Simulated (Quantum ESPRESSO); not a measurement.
# AlGa3P4 (ordered alloy, x = 0.75, cubic ordering, run in its primitive cell, cell built by hand): band edges, effective masses and transport, part 2 of 8

Aim: where do the bands of AlGa3P4 (ordered alloy, x = 0.75, cubic ordering, run in its primitive cell, cell built by hand) have their extrema, how heavy are electrons and holes, and what Seebeck coefficient follows?

Quantum ESPRESSO 7.5; DFT PBEsol, scalar-relativistic, plane waves, GBRV ultrasoft pseudopotentials.

So far, gap on the ground-state mesh (eV): step 2 (a first look on a coarse mesh) 1.53.

The structure was built from a prototype and need not be the compound's stable phase.

## Step 3: Relaxing the structure

Gaps and masses hang on the geometry, which is therefore relaxed at this level first.

Input file relax.in:

```
&CONTROL
  calculation   = 'vc-relax'
  prefix        = 'x'
  outdir        = './tmp'
  pseudo_dir    = './pseudo'
  tprnfor       = .true.
  tstress       = .true.
  forc_conv_thr = 2.0d-05
  etot_conv_thr = 1.0d-07
  nstep         = 40
/
&SYSTEM
  ibrav       = 0
  nat         = 8
  ntyp        = 3
  ecutwfc     = 45.0
  ecutrho     = 270.0
  occupations = 'fixed'
  nbnd        = 42
/
&ELECTRONS
  conv_thr         = 1.0d-11
  mixing_beta      = 0.7
  electron_maxstep = 100
/
&IONS
/
&CELL
  press_conv_thr = 0.1
/
ATOMIC_SPECIES
 Ga     69.7230  Ga.upf
 Al     26.9815  Al.upf
 P      30.9738  P.upf
CELL_PARAMETERS angstrom
     5.454000000    0.000000000    0.000000000
     0.000000000    5.454000000    0.000000000
     0.000000000    0.000000000    5.454000000
ATOMIC_POSITIONS crystal
 Ga     0.000000000   0.000000000   0.500000000
 Ga     0.000000000   0.500000000   0.000000000
 Ga     0.500000000   0.000000000   0.000000000
 Al     0.500000000   0.500000000   0.500000000
 P      0.250000000   0.250000000   0.750000000
 P      0.250000000   0.750000000   0.250000000
 P      0.750000000   0.250000000   0.250000000
 P      0.750000000   0.750000000   0.750000000
K_POINTS automatic
 4 4 4 0 0 0
```

Run with:

```console
OMP_NUM_THREADS=1 mpirun -n 4 pw.x -nk 4 -in relax.in > relax.out
```

The log of the run:

```text
[banner, memory and clock lines left out]
Program PWSCF v.7.5

     Message from routine setup:
     using ibrav=0 with symmetry is DISCOURAGED, use correct ibrav instead

     G-vector sticks info

     bravais-lattice index     =            0
     lattice parameter (alat)  =      10.3066  a.u.
     unit-cell volume          =    1094.8182 (a.u.)^3
     number of atoms/cell      =            8
     number of atomic types    =            3
     number of electrons       =        80.00
     number of Kohn-Sham states=           42
     kinetic-energy cutoff     =      45.0000  Ry
     charge density cutoff     =     270.0000  Ry
     scf convergence threshold =      1.0E-11
     mixing beta               =       0.7000
     number of iterations used =            8  plain     mixing
     energy convergence thresh.=      1.0E-07
     force convergence thresh. =      2.0E-05
     press convergence thresh. =      1.0E-01
     Exchange-correlation= SLA  PW   PSX  PSC
                           (   1   4  10   8   0   0   0)
     nstep                     =           40

     celldm(1)=  10.306566  celldm(2)=   0.000000  celldm(3)=   0.000000
     celldm(4)=   0.000000  celldm(5)=   0.000000  celldm(6)=   0.000000

     crystal axes: (cart. coord. in units of alat)
               a(1) = (   1.000000   0.000000   0.000000 )
               a(2) = (   0.000000   1.000000   0.000000 )
               a(3) = (   0.000000   0.000000   1.000000 )

     reciprocal axes: (cart. coord. in units 2 pi/alat)
               b(1) = (  1.000000  0.000000  0.000000 )
               b(2) = (  0.000000  1.000000  0.000000 )
               b(3) = (  0.000000  0.000000  1.000000 )

     PseudoPot. # 1 for Ga read from file:
     ./pseudo/Ga.upf
     Pseudo is Ultrasoft + core correction, Zval = 19.0
     Using radial grid of  871 points,  6 beta functions with:
                l(1) =   0
                l(2) =   0
                l(3) =   1
                l(4) =   1
                l(5) =   2
                l(6) =   2
     Q(r) pseudized with  8 coefficients,  rinner =    1.250   1.250   1.250
                                                       1.250   1.250

     PseudoPot. # 2 for Al read from file:
     ./pseudo/Al.upf
     Pseudo is Ultrasoft + core correction, Zval =  3.0
     Using radial grid of  893 points,  3 beta functions with:
                l(1) =   0
                l(2) =   1
                l(3) =   2
     Q(r) pseudized with  8 coefficients,  rinner =    0.900   0.900   0.900
                                                       0.900   0.900

     PseudoPot. # 3 for P  read from file:
     ./pseudo/P.upf
     Pseudo is Ultrasoft + core correction, Zval =  5.0
     Using radial grid of  903 points,  6 beta functions with:
                l(1) =   0
                l(2) =   0
                l(3) =   1
                l(4) =   1
                l(5) =   2
                l(6) =   2
     Q(r) pseudized with  8 coefficients,  rinner =    1.300   1.300   1.300
                                                       1.300   1.300

     atomic species   valence    mass     pseudopotential
     Ga               19.00    69.72300     Ga( 1.00)
     Al                3.00    26.98150     Al( 1.00)
     P                 5.00    30.97380     P ( 1.00)

     24 Sym. Ops. (no inversion) found

   Cartesian axes

     site n.     atom                  positions (alat units)
         1        Ga     tau(   1) = (   0.0000000   0.0000000   0.5000000  )
         2        Ga     tau(   2) = (   0.0000000   0.5000000   0.0000000  )
         3        Ga     tau(   3) = (   0.5000000   0.0000000   0.0000000  )
         4        Al     tau(   4) = (   0.5000000   0.5000000   0.5000000  )
         5        P      tau(   5) = (   0.2500000   0.2500000   0.7500000  )
         6        P      tau(   6) = (   0.2500000   0.7500000   0.2500000  )
         7        P      tau(   7) = (   0.7500000   0.2500000   0.2500000  )
         8        P      tau(   8) = (   0.7500000   0.7500000   0.7500000  )

     number of k points=    10
                       cart. coord. in units 2pi/alat
        k(    1) = (   0.0000000   0.0000000   0.0000000), wk =   0.0312500
        k(    2) = (   0.0000000   0.0000000   0.2500000), wk =   0.1875000
        k(    3) = (   0.0000000   0.0000000  -0.5000000), wk =   0.0937500
        k(    4) = (   0.0000000   0.2500000   0.2500000), wk =   0.3750000
        k(    5) = (   0.0000000   0.2500000  -0.5000000), wk =   0.3750000
        k(    6) = (   0.0000000  -0.5000000  -0.5000000), wk =   0.0937500
        k(    7) = (   0.2500000   0.2500000   0.2500000), wk =   0.2500000
        k(    8) = (   0.2500000   0.2500000  -0.5000000), wk =   0.3750000
        k(    9) = (   0.2500000  -0.5000000  -0.5000000), wk =   0.1875000
        k(   10) = (  -0.5000000  -0.5000000  -0.5000000), wk =   0.0312500

     Dense  grid:    82057 G-vectors     FFT dimensions: (  54,  54,  54)

     Smooth grid:    44473 G-vectors     FFT dimensions: (  45,  45,  45)

     Initial potential from superposition of free atoms

     starting charge      76.9970, renormalised to      80.0000
     Starting wfcs are   56 randomized atomic wfcs

     per-process dynamical memory:    81.9 Mb

     Self-consistent Calculation

     iteration #  1     ecut=    45.00 Ry     beta= 0.70
     Davidson diagonalization with overlap
     ethr =  1.00E-02,  avg # of iterations =  3.2

     total energy              =   -1304.95501145 Ry
     estimated scf accuracy    <      14.19172041 Ry

     iteration #  2     ecut=    45.00 Ry     beta= 0.70
     Davidson diagonalization with overlap
     ethr =  1.00E-02,  avg # of iterations =  3.2

     total energy              =   -1311.85853030 Ry
     estimated scf accuracy    <      14.39671976 Ry

     iteration #  3     ecut=    45.00 Ry     beta= 0.70
     Davidson diagonalization with overlap
     ethr =  1.00E-02,  avg # of iterations =  2.0

     total energy              =   -1313.76948310 Ry
     estimated scf accuracy    <       0.68636454 Ry

     iteration #  4     ecut=    45.00 Ry     beta= 0.70
     Davidson diagonalization with overlap
     ethr =  8.58E-04,  avg # of iterations =  2.0

     total energy              =   -1313.78432463 Ry
     estimated scf accuracy    <       0.11390049 Ry

     iteration #  5     ecut=    45.00 Ry     beta= 0.70
     Davidson diagonalization with overlap
     ethr =  1.42E-04,  avg # of iterations =  3.7

     total energy              =   -1313.81733728 Ry
     estimated scf accuracy    <       0.00038579 Ry

     iteration #  6     ecut=    45.00 Ry     beta= 0.70
[...]
l(1) =   0
                l(2) =   0
                l(3) =   1
                l(4) =   1
                l(5) =   2
                l(6) =   2
     Q(r) pseudized with  8 coefficients,  rinner =    1.300   1.300   1.300
[...]
atomic species   valence    mass     pseudopotential
     Ga               19.00    69.72300     Ga( 1.00)
     Al                3.00    26.98150     Al( 1.00)
     P                 5.00    30.97380     P ( 1.00)

     24 Sym. Ops. (no inversion) found

   Cartesian axes

     site n.     atom                  positions (alat units)
         1        Ga     tau(   1) = (   0.0000000   0.0000000   0.4987215  )
         2        Ga     tau(   2) = (   0.0000000   0.4987215   0.0000000  )
         3        Ga     tau(   3) = (   0.4987215   0.0000000   0.0000000  )
         4        Al     tau(   4) = (   0.4987215   0.4987215   0.4987215  )
         5        P      tau(   5) = (   0.2492345   0.2492345   0.7482085  )
         6        P      tau(   6) = (   0.2492345   0.7482085   0.2492345  )
         7        P      tau(   7) = (   0.7482085   0.2492345   0.2492345  )
         8        P      tau(   8) = (   0.7482085   0.7482085   0.7482085  )

     number of k points=    10
                       cart. coord. in units 2pi/alat
        k(    1) = (   0.0000000   0.0000000   0.0000000), wk =   0.0312500
        k(    2) = (   0.0000000   0.0000000   0.2506409), wk =   0.1875000
        k(    3) = (   0.0000000   0.0000000  -0.5012818), wk =   0.0937500
        k(    4) = (   0.0000000   0.2506409   0.2506409), wk =   0.3750000
        k(    5) = (   0.0000000   0.2506409  -0.5012818), wk =   0.3750000
        k(    6) = (   0.0000000  -0.5012818  -0.5012818), wk =   0.0937500
        k(    7) = (   0.2506409   0.2506409   0.2506409), wk =   0.2500000
        k(    8) = (   0.2506409   0.2506409  -0.5012818), wk =   0.3750000
        k(    9) = (   0.2506409  -0.5012818  -0.5012818), wk =   0.1875000
        k(   10) = (  -0.5012818  -0.5012818  -0.5012818), wk =   0.0312500

     Dense  grid:    81217 G-vectors     FFT dimensions: (  54,  54,  54)

     Smooth grid:    44059 G-vectors     FFT dimensions: (  45,  45,  45)

     Initial potential from superposition of free atoms

     starting charge      76.9970, renormalised to      80.0000
     Starting wfcs are   56 randomized atomic wfcs

     per-process dynamical memory:    85.2 Mb

     Self-consistent Calculation

[...]
c_bands:  1 eigenvalues not converged
[...]
total energy              =   -1313.81854405 Ry
[...]
iteration # 10     ecut=    45.00 Ry     beta= 0.70
     Davidson diagonalization with overlap
     ethr =  5.81E-09,  avg # of iterations =  3.0

     total energy              =   -1313.81854460 Ry
     estimated scf accuracy    <       0.00000040 Ry

     iteration # 11     ecut=    45.00 Ry     beta= 0.70
     Davidson diagonalization with overlap
     ethr =  4.94E-10,  avg # of iterations =  3.9

     total energy              =   -1313.81854466 Ry
     estimated scf accuracy    <       0.00000011 Ry

     iteration # 12     ecut=    45.00 Ry     beta= 0.70
     Davidson diagonalization with overlap
     ethr =  1.37E-10,  avg # of iterations =  2.9

     total energy              =   -1313.81854469 Ry
     estimated scf accuracy    <          4.7E-09 Ry

     iteration # 13     ecut=    45.00 Ry     beta= 0.70
     Davidson diagonalization with overlap
     ethr =  5.88E-12,  avg # of iterations =  5.7

     total energy              =   -1313.81854469 Ry
     estimated scf accuracy    <          9.2E-10 Ry

     iteration # 14     ecut=    45.00 Ry     beta= 0.70
     Davidson diagonalization with overlap
     ethr =  1.15E-12,  avg # of iterations =  3.3

     total energy              =   -1313.81854470 Ry
     estimated scf accuracy    <          4.4E-11 Ry

     iteration # 15     ecut=    45.00 Ry     beta= 0.70
     Davidson diagonalization with overlap
     ethr =  1.00E-13,  avg # of iterations =  5.8

     total energy              =   -1313.81854470 Ry
     estimated scf accuracy    <          7.7E-12 Ry

     iteration # 16     ecut=    45.00 Ry     beta= 0.70
     Davidson diagonalization with overlap
     ethr =  1.00E-13,  avg # of iterations =  1.0

     total energy              =   -1313.81854470 Ry
     estimated scf accuracy    <          5.4E-13 Ry

     iteration # 17     ecut=    45.00 Ry     beta= 0.70
     Davidson diagonalization with overlap
     ethr =  1.00E-13,  avg # of iterations =  1.0

     End of self-consistent calculation

          k = 0.0000 0.0000 0.0000 (  5497 PWs)   bands (ev):

[...]
k = 0.0000 0.0000 0.2506 (  5530 PWs)   bands (ev):

[...]
k = 0.0000 0.0000-0.5013 (  5542 PWs)   bands (ev):

[...]
9.1839   9.3517

          k = 0.0000 0.2506 0.2506 (  5522 PWs)   bands (ev):

[...]
9.1408   9.8467

          k = 0.0000 0.2506-0.5013 (  5548 PWs)   bands (ev):

[...]
10.2256  10.4167

          k = 0.0000-0.5013-0.5013 (  5472 PWs)   bands (ev):

[...]
10.2604  10.2604

          k = 0.2506 0.2506 0.2506 (  5527 PWs)   bands (ev):

[...]
9.3311   9.3639

          k = 0.2506 0.2506-0.5013 (  5558 PWs)   bands (ev):

[...]
9.7399   9.9428

          k = 0.2506-0.5013-0.5013 (  5552 PWs)   bands (ev):

[...]
-7.3246  -7.3243  -7.2571  -7.2563  -7.2563  -7.2537  -7.2525  -7.2525
    -3.4397  -3.4304  -3.4304  -3.1218   0.9363   0.9363   0.9607   1.5275
     4.8261   4.8507   4.8507   4.9570   5.9334   5.9544   5.9544   6.0025
     9.6511   9.7239

          k =-0.5013-0.5013-0.5013 (  5520 PWs)   bands (ev):

   -86.7159 -86.7159 -86.7159 -86.7157 -86.7157 -86.7157 -86.7143 -86.7143
   -86.7140  -7.4416  -7.4063  -7.4063  -7.4063  -7.3335  -7.3335  -7.3335
    -7.3246  -7.3246  -7.2555  -7.2555  -7.2555  -7.2494  -7.2494  -7.2494
    -3.3382  -3.3382  -3.3382  -3.0322   0.4514   0.4514   0.4514   1.0250
     5.9674   5.9674   5.9674   5.9946   5.9946   6.0463   6.0463   6.0463
     8.6986   8.6986

     highest occupied, lowest unoccupied level (ev):     7.0369    8.5487

!    total energy              =   -1313.81854470 Ry
     estimated scf accuracy    <          2.5E-14 Ry

     The total energy is the sum of the following terms:
     one-electron contribution =   -1269.05921443 Ry
     hartree contribution      =     661.96828626 Ry
     xc contribution           =    -171.87802199 Ry
     ewald contribution        =    -534.84959454 Ry

     convergence has been achieved in  17 iterations

     Forces acting on atoms (cartesian axes, Ry/au):

     atom    1 type  1   force =     0.00000000    0.00000000    0.00000000
     atom    2 type  1   force =     0.00000000    0.00000000    0.00000000
     atom    3 type  1   force =     0.00000000    0.00000000    0.00000000
     atom    4 type  2   force =     0.00000000    0.00000000    0.00000000
     atom    5 type  3   force =     0.00000020    0.00000020   -0.00000020
     atom    6 type  3   force =     0.00000020   -0.00000020    0.00000020
     atom    7 type  3   force =    -0.00000020    0.00000020    0.00000020
     atom    8 type  3   force =    -0.00000020   -0.00000020   -0.00000020

     Total force =     0.000001     Total SCF correction =     0.000000
     SCF correction compared to forces is large: reduce conv_thr to get better values

     Computing stress (Cartesian axis) and pressure

          total   stress  (Ry/bohr**3)                   (kbar)     P=       -0.10
  -0.00000070   0.00000000   0.00000000           -0.10        0.00        0.00
   0.00000000  -0.00000070   0.00000000            0.00       -0.10        0.00
   0.00000000   0.00000000  -0.00000070            0.00        0.00       -0.10

     XML data file, charge density, pseudopotentials, collected wavefunctions
```

Elapsed: 90 s, on 4 MPI ranks of Intel Xeon 6975P-C (Granite Rapids), shared host; peak memory 0.2 GiB.

Relaxation path:

| step | energy less that of the first step (eV) | largest force (eV/Å) | volume (Å³) |
| --- | --- | --- | --- |
| 1 | 0.0000 | 0.0158 | 162.24 |
| 2 | -0.0018 | 0.0119 | 161.69 |
| 3 | -0.0026 | 0.0047 | 160.99 |
| 4 | -0.0026 | 0.0032 | 160.99 |
| 5 | -0.0026 | 0.0016 | 160.99 |
| 6 | -0.0026 | 0.0000 | 160.99 |
| 7 | 0.0003 | 0.0000 | 160.99 |

```
conventional cell, symmetrised  before  after  change
                         a (Å)   5.454  5.440  -0.3 %
                         b (Å)   5.454  5.440  -0.3 %
                         c (Å)   5.454  5.440  -0.3 %
              volume (Å³/atom)   20.28  20.12  -0.8 %
```

This step gave:

```
free energy                  : -17875.4119 eV
volume per atom              : 20.12 Å³
pressure                     : -0.01 GPa
gap on the ground-state mesh : 1.512 eV
```

The cell shrank by 0.8 % in volume.

[end of part 2 of 8]

[Launcher and loader lines and one remark on files are left out of these logs.]

[Logs are printed without paths, hosts, clocks, repeated set-up lines and the standing remarks that a program may print on its own settings, such as how far it seeks lower states.]

[Hosts, paths, dates, database ids (printed as entryN), source tags and the programs' standing remarks are cut or masked in the printed files.]
